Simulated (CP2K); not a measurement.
Two runs for the S L₂,₃ edge of 1,3-dithiolane. Run A: CP2K XAS_TDP, all-electron GAPW, PBEh(45%), aug-cc-pVDZ, TDA, ZORA, spin–orbit coupling. Run B differs in one setting.

First lines with a strength over 0.0003. A:

```tsv
atom	energy (eV)	states	strength, one atom
S3 (bonded to 2 C), 2 alike	163.25	1	0.0014
	163.53	1	0.0012
	164.33	1	0.0011
	164.59	1	0.0028
	164.75	1	0.0005
```

B:

```tsv
atom	energy (eV)	states	strength, one atom
S3 (bonded to 2 C), 2 alike	166.40	1	0.0014
	166.66	1	0.0013
	167.47	1	0.0011
	167.73	1	0.0027
	167.90	1	0.0007
```

Question: Which was it: the functional, GW2X switched on, the basis?

GW2X switched on. GW2X shifts the lines nearly together; each 2p level gets its own shift. The lowest line over the strength cut lies at 166.40 eV, against 163.25 eV (PBEh(45%), aug-cc-pVDZ).

Wall times of the underlying runs (CP2K, core-level spectrum, PBEh(45%), all-electron, C3H6S2, 11 atoms, basis aug-cc-pVDZ): 2 runs, 35 to 82 s each, on 2 threads of Intel Xeon Platinum 8375C at 2.90GHz (Ice Lake), shared host.

[Banner, clock and machine lines of the logs are left out without a mark of their own.]

[Logs are printed without paths, hosts, clocks, repeated set-up lines and the standing remarks that a program may print on its own settings, such as how far it seeks lower states.]

[Hosts, paths, dates, database ids (printed as entryN), source tags and the programs' standing remarks are cut or masked in the printed files.]
